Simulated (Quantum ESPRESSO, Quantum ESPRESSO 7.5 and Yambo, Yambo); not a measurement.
## A GW chain in Yambo: Te2Pt (1T monolayer)

Wanted: ground state, empty states, screening and self-energy for Te2Pt (1T monolayer).

Method: PBE and many-body steps on it, plane waves, in Quantum ESPRESSO 7.5 and Yambo 5.3.0.

This is a report of a sequence of runs, with most program output left out.

### Step 1. Starting point

The cell holds 3 atoms: 1 Pt and 2 Te. Its edges and angles: a = 4.026 Å, b = 4.026 Å, c = 16.000 Å, α = 90.0°, β = 90.0°, γ = 120.0°. Vacuum lies along c.

The structure was relaxed with PBE. The runs that relaxed it are not among those shown. Spin-orbit coupling is left out unless a step names it.

### Step 2. Ground state

This step: Quantum ESPRESSO 7.5; DFT, PBE, plane waves, norm-conserving pseudopotentials.

The ground-state density comes first.

pw.in

```
&control
  calculation = 'scf'
  prefix = 'x'
  outdir = 'o'
  pseudo_dir = 'pseudo'
/
&system
  ibrav = 0
  nat = 3
  ntyp = 2
  ecutwfc = 88.0
  nbnd = 38
  force_symmorphic = .true.
/
&electrons
  conv_thr = 1e-10
  electron_maxstep = 80
  mixing_beta = 0.5
/
ATOMIC_SPECIES
  Pt 195.08 Pt.upf
  Te 127.6 Te.upf
CELL_PARAMETERS angstrom
  4.0263586839 0.0000000000 0.0000000000
  -2.0131793420 3.4869289050 0.0000000000
  0.0000000000 0.0000000000 16.0000000000
ATOMIC_POSITIONS crystal
  Pt 0.0000000000 0.0000000000 0.5000000000
  Te 0.3333333333 0.6666666667 0.5870231947
  Te 0.6666666667 0.3333333333 0.4129768053
K_POINTS automatic
  9 9 1 0 0 0
```

Run with:

```sh
$ OMP_NUM_THREADS=1 mpirun -n 4 pw.x -nk 4 -in pw.in > pw.out
```

Elapsed: 66 s, on 4 MPI ranks of Arm Neoverse V1, shared host; peak memory 0.97 GiB.

Numbers from this step:

- total energy: -18820.1045 eV
- gap: 0.7540 eV
- k of the valence top: 0, 0, 0
- k of the conduction bottom: 0, 0.2222, 0
- least direct gap: 1.057 eV

The gap is indirect, with the least direct gap 0.30 eV higher.

### Step 3. Bands along the symmetry lines

The cheap functional maps the bands first; the places of the edges decide which points the dearer methods must see.

pw.in

```
&control
  calculation = 'bands'
  prefix = 'x'
  outdir = 'o'
  pseudo_dir = 'pseudo'
/
&system
  ibrav = 0
  nat = 3
  ntyp = 2
  ecutwfc = 88.0
  nbnd = 39
  force_symmorphic = .true.
/
&electrons
  conv_thr = 1e-9
  electron_maxstep = 80
  diago_full_acc = .true.
  diago_thr_init = 5e-6
/
ATOMIC_SPECIES
  Pt 195.08 Pt.upf
  Te 127.6 Te.upf
CELL_PARAMETERS angstrom
  4.0263586839 0.0000000000 0.0000000000
  -2.0131793420 3.4869289050 0.0000000000
  0.0000000000 0.0000000000 16.0000000000
ATOMIC_POSITIONS crystal
  Pt 0.0000000000 0.0000000000 0.5000000000
  Te 0.3333333333 0.6666666667 0.5870231947
  Te 0.6666666667 0.3333333333 0.4129768053
K_POINTS crystal
  25
  0.00000000 0.00000000 0.00000000 1
  0.06250000 0.00000000 0.00000000 1
  0.12500000 0.00000000 0.00000000 1
  0.18750000 0.00000000 0.00000000 1
  0.25000000 0.00000000 0.00000000 1
  0.31250000 0.00000000 0.00000000 1
  0.37500000 0.00000000 0.00000000 1
  0.43750000 0.00000000 0.00000000 1
  0.50000000 0.00000000 0.00000000 1
  0.47916667 0.04166667 0.00000000 1
  0.45833333 0.08333333 0.00000000 1
  0.43750000 0.12500000 0.00000000 1
  0.41666666 0.16666666 0.00000000 1
  0.39583333 0.20833333 0.00000000 1
  0.37500000 0.25000000 0.00000000 1
  0.35416666 0.29166666 0.00000000 1
  0.33333333 0.33333333 0.00000000 1
  0.29166666 0.29166666 0.00000000 1
  0.25000000 0.25000000 0.00000000 1
  0.20833333 0.20833333 0.00000000 1
  0.16666666 0.16666666 0.00000000 1
  0.12500000 0.12500000 0.00000000 1
  0.08333333 0.08333333 0.00000000 1
  0.04166667 0.04166667 0.00000000 1
  0.00000000 0.00000000 0.00000000 1
```

Elapsed: 32 s, on 4 MPI ranks; peak memory 0.78 GiB; 2.1 min of CPU time.

Numbers from this step:

```yaml
gap: 0.7896 eV
k_of_the_valence_top: 0, 0, 0
k_of_the_conduction_bottom: 0.25, 0.25, 0
least_direct_gap: 1.088 eV
```

The gap is 0.790 eV, +0.036 eV from the run before at this level.

Electronic bands along the path, in eV, zero at the top of the highest filled band:

| point | band 30 | band 31 | band 32 | band 33 | band 34 | band 35 | band 36 | band 37 |
| --- | --- | --- | --- | --- | --- | --- | --- | --- |
| Γ | -1.88 | -0.63 | 0.00 | 0.00 | 2.32 | 2.32 | 3.76 | 4.13 |
| halfway | -2.67 | -1.23 | -0.71 | -0.44 | 0.80 | 1.97 | 3.93 | 4.83 |
| M | -2.83 | -2.53 | -2.03 | -1.60 | 1.67 | 2.06 | 3.16 | 5.03 |
| halfway | -2.90 | -2.73 | -1.57 | -1.55 | 1.22 | 1.52 | 3.95 | 6.04 |
| K | -3.02 | -2.43 | -1.63 | -1.63 | 1.08 | 1.08 | 4.40 | 6.58 |
| halfway | -2.78 | -1.33 | -1.31 | -0.31 | 1.05 | 1.31 | 4.69 | 5.11 |
| Γ | -1.88 | -0.63 | 0.00 | 0.00 | 2.32 | 2.32 | 3.76 | 4.13 |

### Step 4. Empty states on the mesh, 6×6×1 mesh, 138 bands

The sums over transitions need many empty states on a uniform mesh; this step solves for them.

pw.in

```
&control
  calculation = 'nscf'
  prefix = 'x'
  outdir = 'o'
  pseudo_dir = 'pseudo'
/
&system
  ibrav = 0
  nat = 3
  ntyp = 2
  ecutwfc = 88.0
  nbnd = 138
  force_symmorphic = .true.
/
&electrons
  conv_thr = 1e-9
  electron_maxstep = 80
  diago_full_acc = .true.
  diago_thr_init = 5e-6
/
ATOMIC_SPECIES
  Pt 195.08 Pt.upf
  Te 127.6 Te.upf
CELL_PARAMETERS angstrom
  4.0263586839 0.0000000000 0.0000000000
  -2.0131793420 3.4869289050 0.0000000000
  0.0000000000 0.0000000000 16.0000000000
ATOMIC_POSITIONS crystal
  Pt 0.0000000000 0.0000000000 0.5000000000
  Te 0.3333333333 0.6666666667 0.5870231947
  Te 0.6666666667 0.3333333333 0.4129768053
K_POINTS automatic
  6 6 1 0 0 0
```

It took 88 s on 4 MPI ranks; peak memory 1.4 GiB; 5.9 min of CPU time.

Numbers from this step:

- gap: 0.9884 eV
- k of the valence top: 0, 0, 0
- k of the conduction bottom: 0, 0.1667, 0
- least direct gap: 1.252 eV
- k points computed: 7
- lowest point of the top converged band, above the valence top: 33.41 eV

On this mesh the gap is 0.988 eV. The earlier step found 0.754 eV, so this mesh misses an edge.

### Step 5. Conversion and set-up

This step: Yambo 5.3.0; conversion and set-up on PBE, plane waves, norm-conserving pseudopotentials.

The states are converted to the many-body program's format and the q mesh is built.

Run with:

```sh
$ (cd o/x.save; p2y > p2y.log; mv SAVE ../..); yambo > setup.log
```

### Step 6. Screening and self-energy, 6×6×1 mesh, 138 bands, screening to 108.8 eV

Now the one-shot GW correction: screening in the RPA, then the self-energy of the levels asked for.

This step: G0W0 on PBE, plane waves, norm-conserving pseudopotentials.

gw1.in

```
HF_and_locXC
gw0
dyson
ppa
em1d
rim_cut
rim_w
RandQpts= 3000000
RandGvec= 100 RL
CUTGeo= "slab z"
RandGvecW= 9 RL
EXXRLvcs= 88 Ry
VXCRLvcs= 352 Ry
Chimod= "HARTREE"
% BndsRnXp
 1 | 138 |
%
NGsBlkXp= 8 Ry
% LongDrXp
 1 | 1 | 0 |
%
% GbndRnge
 1 | 138 |
%
DysSolver= "n"
ExtendOut
PPAPntXp= 27.21138 eV
% QPkrange
 1 | 7 | 30 | 36 |
%
```

Run with:

```sh
$ OMP_NUM_THREADS=1 mpirun -n 4 yambo -F gw1.in -J gw1 -C gw1 > gw1.log
```

Numbers from this step:

```
G0W0 gap on the mesh                         : 1.843 eV
starting gap on the mesh                     : 0.9884 eV
k of the valence top                         : 0, 0, 0
k of the conduction bottom                   : 0, 0.1667, 0
least direct G0W0 gap on the computed points : 2.092 eV
Z at the valence top                         : 0.7262
Z at the conduction bottom                   : 0.7215
```

The gap on the mesh goes from 0.99 eV to 1.84 eV, a correction of +0.85 eV. The start differs from the 0.75 eV found before because the two sample other k points.

Limits: finite bands, cutoff and mesh; no spin polarisation; d states lean on the start; no spin-orbit coupling. v1 is the top filled band, c1 the lowest empty one. Levels before and after the correction, in eV, zero at the valence-band top of each column:

|  | conduction bottom | valence top |
| --- | --- | --- |
| Kohn-Sham | 0.99 | 0.00 |
| G0W0 | 1.84 | 0.00 |

|  | level | energy (eV) |
| --- | --- | --- |
| Kohn-Sham | Γ v4 | -1.875 |
| Kohn-Sham | Γ v3 | -0.634 |
| Kohn-Sham | Γ v2-v1 | 0.000 |
| Kohn-Sham | Γ c1-c2 | 2.320 |
| Kohn-Sham | Γ c3 | 3.760 |
| Kohn-Sham | (0 0.167 0) v4 | -2.376 |
| Kohn-Sham | (0 0.167 0) v3 | -0.724 |
| Kohn-Sham | (0 0.167 0) v2 | -0.292 |
| Kohn-Sham | (0 0.167 0) v1 | -0.263 |
| Kohn-Sham | (0 0.167 0) c1 | 0.988 |
| Kohn-Sham | (0 0.167 0) c2 | 2.036 |
| Kohn-Sham | (0 0.167 0) c3 | 4.370 |
| G0W0 | Γ v4 | -1.638 |
| G0W0 | Γ v3 | -0.853 |
| G0W0 | Γ v2-v1 | 0.000 |
| G0W0 | Γ c1-c2 | 3.327 |
| G0W0 | Γ c3 | 4.010 |
| G0W0 | (0 0.167 0) v4 | -2.176 |
| G0W0 | (0 0.167 0) v3 | -0.624 |
| G0W0 | (0 0.167 0) v2 | -0.249 |
| G0W0 | (0 0.167 0) v1 | -0.420 |
| G0W0 | (0 0.167 0) c1 | 1.843 |
| G0W0 | (0 0.167 0) c2 | 2.983 |
| G0W0 | (0 0.167 0) c3 | 4.419 |

### Step 7. Where the time went

Times are wall times on the hardware named with each run, good to a factor of about two.

| step | time | memory (GiB) |
| --- | --- | --- |
| ground state | 66 s | 0.97 |
| bands along the symmetry lines | 32 s | 0.78 |
| empty states on the mesh | 88 s | 1.4 |

### Step 8. Outcome

```
PBE gap                              : 0.75 eV, indirect
G0W0 gap on the mesh                 : 1.84 eV
G0W0 gap over the zone (rigid shift) : 1.61 eV
GW settings                          : 6×6×1 mesh, 138 bands, screening to 108.8 eV, Godby-Needs plasmon pole
known limits                         : not at the basis limit; no spin polarisation; d states lean on the start; no spin-orbit coupling
```

What this shows: G0W0 moves the gap on the mesh from 0.99 eV to 1.84 eV (+0.85 eV), with Z of 0.73 and 0.72 at the edges. The mesh misses the band edges by 0.23 eV in all; a rigid shift gives 1.61 eV for the zone. The dearest step here is «screening and self-energy». Bands and cutoff are finite, so the gap is not at the basis limit. The miss can reach some tenths of an eV and take either sign; the mesh is an error of its own. A denser mesh or path gives a starting gap of 0.75 eV: the GW mesh misses a band edge, so its gaps are not the fundamental one. The runs have no spin polarisation. For a closed low-spin shell that is the natural state; where a d or f shell is open it is a constraint, and the gap is then not the crystal's own. With d states at the gap, one-shot GW leans hard on its start. The many-body steps are scalar-relativistic: spin-orbit coupling is not in them.

[Paths, hosts, dates, memory and timing lines, banners, echoed tables and standing remarks are left out of the program output.]

[Logs are printed without paths, hosts, clocks, repeated set-up lines and the standing remarks that a program may print on its own settings, such as how far it seeks lower states.]

[Runs of the session that timed out or met a known fault of the program may be left out.]

[Hosts, paths, dates, database ids (printed as entryN), source tags and the programs' standing remarks are cut or masked in the printed files.]
